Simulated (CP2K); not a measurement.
# Near-edge X-ray absorption of isoxazole by TDDFT, part 2 of 3

Where do the core excitations of isoxazole lie (C K and N K edges), and which settings decide that?

CP2K 2026.2; core excitations of isoxazole by linear-response TDDFT with core-valence separation.

So far. Step 2 (Geometry): The optimisation converged. Bond lengths (Å): C1–C2 1.364, C1–C5 1.424, C2–O3 1.355, O3–N4 1.416, N4–C5 1.321, C–H 1.083 to 1.087.

## (4) GW2X correction, C K edge

Level of this step: core excitations by linear-response TDDFT with core-valence separation, all-electron GAPW, PBEh(45%), GW2X correction of the core level (CP2K).

Changed: GW2X switched on. The orbitals of the earlier run with this functional and basis are copied in, so most of the SCF is skipped.

File run.inp:

```
&GLOBAL
  PROJECT mol
  RUN_TYPE ENERGY
  PRINT_LEVEL LOW
  PREFERRED_DIAG_LIBRARY SCALAPACK
&END GLOBAL
&FORCE_EVAL
  &DFT
    BASIS_SET_FILE_NAME EMSL_BASIS_SETS
    POTENTIAL_FILE_NAME POTENTIAL
    AUTO_BASIS RI_XAS MEDIUM
    CHARGE 0
    &MGRID
      CUTOFF 300
      REL_CUTOFF 50
      NGRIDS 5
    &END MGRID
    &QS
      METHOD GAPW
    &END QS
    &POISSON
      PERIODIC NONE
      PSOLVER WAVELET
    &END POISSON
    &SCF
      SCF_GUESS RESTART
      EPS_SCF 1.0E-07
      MAX_SCF 60
    &END SCF
    &XC
      &XC_FUNCTIONAL
        &HYB_GGA_XC_PBEH
          _BETA 0.45
        &END HYB_GGA_XC_PBEH
      &END XC_FUNCTIONAL
      &HF
        FRACTION 0.45
        &MEMORY
          MAX_MEMORY 3000
        &END MEMORY
      &END HF
    &END XC
    &XAS_TDP
      &DONOR_STATES
        DEFINE_EXCITED BY_INDEX
        ATOM_LIST 1 2 5
        STATE_TYPES 1s 1s 1s
        N_SEARCH 5
        LOCALIZE
      &END DONOR_STATES
      TAMM_DANCOFF T
      N_EXCITED 30
      GRID C 150 200
      &KERNEL
        RI_REGION 3
        &XC_FUNCTIONAL
          &HYB_GGA_XC_PBEH
            _BETA 0.45
          &END HYB_GGA_XC_PBEH
        &END XC_FUNCTIONAL
        &EXACT_EXCHANGE
          FRACTION 0.45
        &END EXACT_EXCHANGE
      &END KERNEL
      &GW2X
      &END GW2X
    &END XAS_TDP
    &LOCALIZE
    &END LOCALIZE
  &END DFT
  &SUBSYS
    &CELL
      ABC 13 13 13
      PERIODIC NONE
    &END CELL
    &TOPOLOGY
      &CENTER_COORDINATES
      &END CENTER_COORDINATES
    &END TOPOLOGY
    &COORD
      C     0.086438    0.710866   -0.321140
      C    -1.087220    0.117103    0.039659
      O    -0.853639   -1.111515    0.560975
      N     0.541649   -1.354293    0.549940
      C     1.066676   -0.261486    0.025378
      H     0.228974    1.689474   -0.762009
      H    -2.128914    0.417211   -0.003013
      H     2.146036   -0.207360   -0.089791
    &END COORD
    &KIND C
      BASIS_SET aug-cc-pVDZ
      POTENTIAL ALL
    &END KIND
    &KIND O
      BASIS_SET aug-cc-pVDZ
      POTENTIAL ALL
    &END KIND
    &KIND N
      BASIS_SET aug-cc-pVDZ
      POTENTIAL ALL
    &END KIND
    &KIND H
      BASIS_SET aug-cc-pVDZ
      POTENTIAL ALL
    &END KIND
  &END SUBSYS
&END FORCE_EVAL
```

Run with:

```sh
$ OMP_NUM_THREADS=2 cp2k.psmp -i run.inp -o run.out
```

Numbers of over 12 decimals in the logs are rounded to 6 here.

Output:

```text
 [... SCF ...]
 Total energy:                                              -245.797069
 [...]
  # Start of calculations for donor state of type 1s for atom   2 of kind C
    The following localized MO(s) have been associated with the donor state(s)
    based on the overlap with the components of a minimal STO basis:
                                             Spin   MO index     overlap(sum)
                                                1          3          0.99061
    The next best overlap for spin 1 is 0.00000 for MO with index    1
    Mulliken population analysis retricted to the associated MO(s) yields:
                                                  Spin  MO index     charge
                                                     1         3      0.990
    - GW2X correction for donor MO with spin  1 and MO index    3:
                             iteration                convergence (eV)
                                     1                       11.135219
                                     2                        1.994904
                                     3                        0.025220
                                     4                        0.000004
      Final GW2X shift for this donor MO (eV):   5.946180
    Calculations done:
    First singlet XAS excitation energy (eV):                288.378863
    Ionization potentials for XPS (GW2X):                    294.134673
  # Start of calculations for donor state of type 1s for atom   5 of kind C
    The following localized MO(s) have been associated with the donor state(s)
    based on the overlap with the components of a minimal STO basis:
                                             Spin   MO index     overlap(sum)
                                                1          4          0.98995
    The next best overlap for spin 1 is 0.00000 for MO with index    1
    Mulliken population analysis retricted to the associated MO(s) yields:
                                                  Spin  MO index     charge
                                                     1         4      0.990
    - GW2X correction for donor MO with spin  1 and MO index    4:
                             iteration                convergence (eV)
[...]
Final GW2X shift for this donor MO (eV):   6.145790
    Calculations done:
    First singlet XAS excitation energy (eV):                288.104535
    Ionization potentials for XPS (GW2X):                    293.452619
  # Computing the RI 3-center Exchange integrals for batch    2(/   2) of 1 atoms of kind: C
  # Start of calculations for donor state of type 1s for atom   1 of kind C
    The following localized MO(s) have been associated with the donor state(s)
    based on the overlap with the components of a minimal STO basis:
                                             Spin   MO index     overlap(sum)
                                                1          5          0.98463
    The next best overlap for spin 1 is 0.00000 for MO with index    1
    Mulliken population analysis retricted to the associated MO(s) yields:
                                                  Spin  MO index     charge
                                                     1         5      0.984
    - GW2X correction for donor MO with spin  1 and MO index    5:
                             iteration                convergence (eV)
[...]
3                        0.018592
                                     4                        0.000002
      Final GW2X shift for this donor MO (eV):   6.031279
    Calculations done:
    First singlet XAS excitation energy (eV):                288.094859
    Ionization potentials for XPS (GW2X):                    292.544008
  !===========================================================================!
  !     End of TDDFPT driven X-rays absorption spectroscopy calculations      !
  !===========================================================================!
 ENERGY| Total FORCE_EVAL ( QS ) energy [hartree]           -244.604384
```

It took 25 s on 2 threads of Arm Neoverse V1, shared host; peak memory 1.5 GiB.

The closing ENERGY line (-244.604 Ha) differs from the SCF total energy (-245.797 Ha); it is printed after the GW2X step and isn't used here.

Against PBEh(45%) in aug-cc-pVDZ, the leading lines move by +6.04 eV (C1, to 288.10), +5.95 eV (C2, to 288.38) and +6.15 eV (C5, to 288.11).

```
atom  GW2X shift (eV)  core ionisation energy (eV)  leading line (eV)  term value (eV)
  C1             6.03                       292.54             288.10             4.44
  C2             5.95                       294.13             288.38             5.75
  C5             6.15                       293.45             288.11             5.34
```

## (5) N K edge, PBEh(45%), aug-cc-pVDZ

One atom of each bonding pattern is excited: N4 (bonded to C and O).

run.inp, as its differences from that of step 4:

```diff
@@ -45,4 +45,4 @@
         DEFINE_EXCITED BY_INDEX
-        ATOM_LIST 1 2 5
-        STATE_TYPES 1s 1s 1s
+        ATOM_LIST 4
+        STATE_TYPES 1s
         N_SEARCH 5
@@ -52,3 +52,3 @@
       N_EXCITED 30
-      GRID C 150 200
+      GRID N 150 200
       &KERNEL
@@ -64,4 +64,2 @@
       &END KERNEL
-      &GW2X
-      &END GW2X
     &END XAS_TDP
```

Output:

```text
 [... SCF ...]
 Total energy:                                              -245.797069
 [...]
  # Start of calculations for donor state of type 1s for atom   4 of kind N
    The following localized MO(s) have been associated with the donor state(s)
    based on the overlap with the components of a minimal STO basis:
                                             Spin   MO index     overlap(sum)
                                                1          2          0.99338
    The next best overlap for spin 1 is 0.00000 for MO with index    1
    Mulliken population analysis retricted to the associated MO(s) yields:
                                                  Spin  MO index     charge
                                                     1         2      0.993
    Calculations done:
    First singlet XAS excitation energy (eV):                396.203320
  !===========================================================================!
  !     End of TDDFPT driven X-rays absorption spectroscopy calculations      !
  !===========================================================================!
 ENERGY| Total FORCE_EVAL ( QS ) energy [hartree]           -245.797069
```

Elapsed: 15 s, on 2 threads; peak memory 1.5 GiB; 25 s of CPU time.

142 basis functions. The leading line of an atom is its first one with 35 % of the strongest within 2.5 eV of its lowest line over the strength cut. The first lines with a strength over 0.0015, states within 0.01 eV together:

```
                  atom  energy (eV)  states  strength, one atom
N4 (bonded to C and O)       396.20       1              0.0503
                             398.36       1              0.0682
                             400.90       1              0.0020
                             402.46       1              0.0032
                             403.58       2              0.0033
                             403.67       1              0.0031
                             403.78       1              0.0021
```

On this uncorrected scale the thresholds (GW2X ionisation energy less its shift, from the run below) lie at N4 402.2 eV; lines above them are discretised continuum.

Broadened with Gaussians of full width 0.5 eV, alike atoms added (oscillator strength per eV; rows of zeros left out):

```
E (eV)    sum
395.75  0.010
396.00  0.060
396.25  0.092
396.50  0.036
396.75  0.003
397.75  0.002
398.00  0.030
398.25  0.112
398.50  0.103
398.75  0.024
399.00  0.001
400.50  0.001
400.75  0.004
401.00  0.005
401.25  0.004
401.50  0.003
401.75  0.001
402.00  0.001
402.25  0.004
402.50  0.006
402.75  0.003
403.00  0.001
403.25  0.003
403.50  0.012
403.75  0.015
404.00  0.010
404.25  0.010
404.50  0.011
404.75  0.011
405.00  0.014
405.25  0.010
405.50  0.006
405.75  0.011
406.00  0.012
406.25  0.007
406.50  0.004
406.75  0.008
407.00  0.014
407.25  0.010
407.50  0.003
407.75  0.004
408.00  0.014
408.25  0.020
```

## (6) GW2X correction, N K edge

Changed: GW2X switched on. The orbitals of the earlier run with this functional and basis are copied in, so most of the SCF is skipped.

run.inp, as its differences from that of step 5:

```diff
@@ -64,2 +64,4 @@
       &END KERNEL
+      &GW2X
+      &END GW2X
     &END XAS_TDP
```

Output:

```text
 [... SCF ...]
 Total energy:                                              -245.797069
 [...]
  # Start of calculations for donor state of type 1s for atom   4 of kind N
    The following localized MO(s) have been associated with the donor state(s)
    based on the overlap with the components of a minimal STO basis:
                                             Spin   MO index     overlap(sum)
                                                1          2          0.99338
[...]
4                        0.000082
      Final GW2X shift for this donor MO (eV):   5.004312
    Calculations done:
    First singlet XAS excitation energy (eV):                401.207631
    Ionization potentials for XPS (GW2X):                    407.159565
  !===========================================================================!
  !     End of TDDFPT driven X-rays absorption spectroscopy calculations      !
  !===========================================================================!
 ENERGY| Total FORCE_EVAL ( QS ) energy [hartree]           -244.604384
```

The job ended after 17 s (2 threads; peak memory 1.5 GiB).

The closing ENERGY line (-244.604 Ha) differs from the SCF total energy (-245.797 Ha); it is printed after the GW2X step and isn't used here.

Against PBEh(45%) in aug-cc-pVDZ, the leading line moves by +5.01 eV, to 401.21 eV.

```
atom  GW2X shift (eV)  core ionisation energy (eV)  leading line (eV)  term value (eV)
  N4             5.00                       407.16             401.21             5.95
```

## (7) Another functional, C K edge

Changed: functional from PBEh(45%) to PBE.

File run.inp:

```
&GLOBAL
  PROJECT mol
  RUN_TYPE ENERGY
  PRINT_LEVEL LOW
  PREFERRED_DIAG_LIBRARY SCALAPACK
&END GLOBAL
&FORCE_EVAL
  &DFT
    BASIS_SET_FILE_NAME EMSL_BASIS_SETS
    POTENTIAL_FILE_NAME POTENTIAL
    AUTO_BASIS RI_XAS MEDIUM
    CHARGE 0
    &MGRID
      CUTOFF 300
      REL_CUTOFF 50
      NGRIDS 5
    &END MGRID
    &QS
      METHOD GAPW
    &END QS
    &POISSON
      PERIODIC NONE
      PSOLVER WAVELET
    &END POISSON
    &SCF
      SCF_GUESS ATOMIC
      EPS_SCF 1.0E-07
      MAX_SCF 60
    &END SCF
    &XC
      &XC_FUNCTIONAL
        &PBE
        &END PBE
      &END XC_FUNCTIONAL
    &END XC
    &XAS_TDP
      &DONOR_STATES
        DEFINE_EXCITED BY_INDEX
        ATOM_LIST 1 2 5
        STATE_TYPES 1s 1s 1s
        N_SEARCH 5
        LOCALIZE
      &END DONOR_STATES
      TAMM_DANCOFF T
      N_EXCITED 30
      GRID C 150 200
      &KERNEL
        RI_REGION 3
        &XC_FUNCTIONAL
          &PBE
          &END PBE
        &END XC_FUNCTIONAL
      &END KERNEL
    &END XAS_TDP
    &LOCALIZE
    &END LOCALIZE
  &END DFT
  &SUBSYS
    &CELL
      ABC 13 13 13
      PERIODIC NONE
    &END CELL
    &TOPOLOGY
      &CENTER_COORDINATES
      &END CENTER_COORDINATES
    &END TOPOLOGY
    &COORD
      C     0.086438    0.710866   -0.321140
      C    -1.087220    0.117103    0.039659
      O    -0.853639   -1.111515    0.560975
      N     0.541649   -1.354293    0.549940
      C     1.066676   -0.261486    0.025378
      H     0.228974    1.689474   -0.762009
      H    -2.128914    0.417211   -0.003013
      H     2.146036   -0.207360   -0.089791
    &END COORD
    &KIND C
      BASIS_SET aug-cc-pVDZ
      POTENTIAL ALL
    &END KIND
    &KIND O
      BASIS_SET aug-cc-pVDZ
      POTENTIAL ALL
    &END KIND
    &KIND N
      BASIS_SET aug-cc-pVDZ
      POTENTIAL ALL
    &END KIND
    &KIND H
      BASIS_SET aug-cc-pVDZ
      POTENTIAL ALL
    &END KIND
  &END SUBSYS
&END FORCE_EVAL
```

Output:

```text
 [... SCF ...]
 Total energy:                                              -245.794428
 [...]
  # Start of calculations for donor state of type 1s for atom   2 of kind C
    The following localized MO(s) have been associated with the donor state(s)
    based on the overlap with the components of a minimal STO basis:
                                             Spin   MO index     overlap(sum)
                                                1          3          0.98626
[...]
Mulliken population analysis retricted to the associated MO(s) yields:
                                                  Spin  MO index     charge
                                                     1         5      0.976
    Calculations done:
    First singlet XAS excitation energy (eV):                268.207531
  !===========================================================================!
  !     End of TDDFPT driven X-rays absorption spectroscopy calculations      !
  !===========================================================================!
 ENERGY| Total FORCE_EVAL ( QS ) energy [hartree]           -245.794428
```

Wall time 64 s (2 threads); peak memory 1.1 GiB; 1.7 min of CPU time.

Against PBEh(45%) in aug-cc-pVDZ, the leading lines move by -12.69 eV (C2, to 269.74) and -13.12 eV (C5, to 268.84); the strength of C2's goes from 0.0578 to 0.0211, so the two may not be the same state. For C1 the rule picks another line of the list in the two runs, so no shift is given. The next line of C2 over the strength cut lies 1.59 eV higher, against 3.60.

## (8) Another functional, N K edge

Changed: functional from PBEh(45%) to PBE0.

run.inp, as its differences from that of step 5:

```diff
@@ -25,3 +25,3 @@
     &SCF
-      SCF_GUESS RESTART
+      SCF_GUESS ATOMIC
       EPS_SCF 1.0E-07
@@ -32,3 +32,2 @@
         &HYB_GGA_XC_PBEH
-          _BETA 0.45
         &END HYB_GGA_XC_PBEH
@@ -36,3 +35,3 @@
       &HF
-        FRACTION 0.45
+        FRACTION 0.25
         &MEMORY
@@ -57,3 +56,2 @@
           &HYB_GGA_XC_PBEH
-            _BETA 0.45
           &END HYB_GGA_XC_PBEH
@@ -61,3 +59,3 @@
         &EXACT_EXCHANGE
-          FRACTION 0.45
+          FRACTION 0.25
         &END EXACT_EXCHANGE
```

Output:

```text
 [... SCF ...]
 Total energy:                                              -245.793328
 [...]
  # Start of calculations for donor state of type 1s for atom   4 of kind N
    The following localized MO(s) have been associated with the donor state(s)
    based on the overlap with the components of a minimal STO basis:
                                             Spin   MO index     overlap(sum)
                                                1          2          0.99191
    The next best overlap for spin 1 is 0.00000 for MO with index    1
    Mulliken population analysis retricted to the associated MO(s) yields:
                                                  Spin  MO index     charge
                                                     1         2      0.992
    Calculations done:
    First singlet XAS excitation energy (eV):                389.622850
  !===========================================================================!
  !     End of TDDFPT driven X-rays absorption spectroscopy calculations      !
  !===========================================================================!
 ENERGY| Total FORCE_EVAL ( QS ) energy [hartree]           -245.793328
```

Elapsed: 54 s, on 2 threads; peak memory 1.5 GiB; 90 s of CPU time.

Against PBEh(45%) in aug-cc-pVDZ, the leading line moves by -6.58 eV, to 389.62 eV; the strength of N4's goes from 0.0503 to 0.0405. The next line of N4 over the strength cut lies 2.49 eV higher, against 2.16.

[end of part 2 of 3]

[Banner, clock and machine lines of the logs are left out without a mark of their own.]

[Logs are printed without paths, hosts, clocks, repeated set-up lines and the standing remarks that a program may print on its own settings, such as how far it seeks lower states.]

[Hosts, paths, dates, database ids (printed as entryN), source tags and the programs' standing remarks are cut or masked in the printed files.]
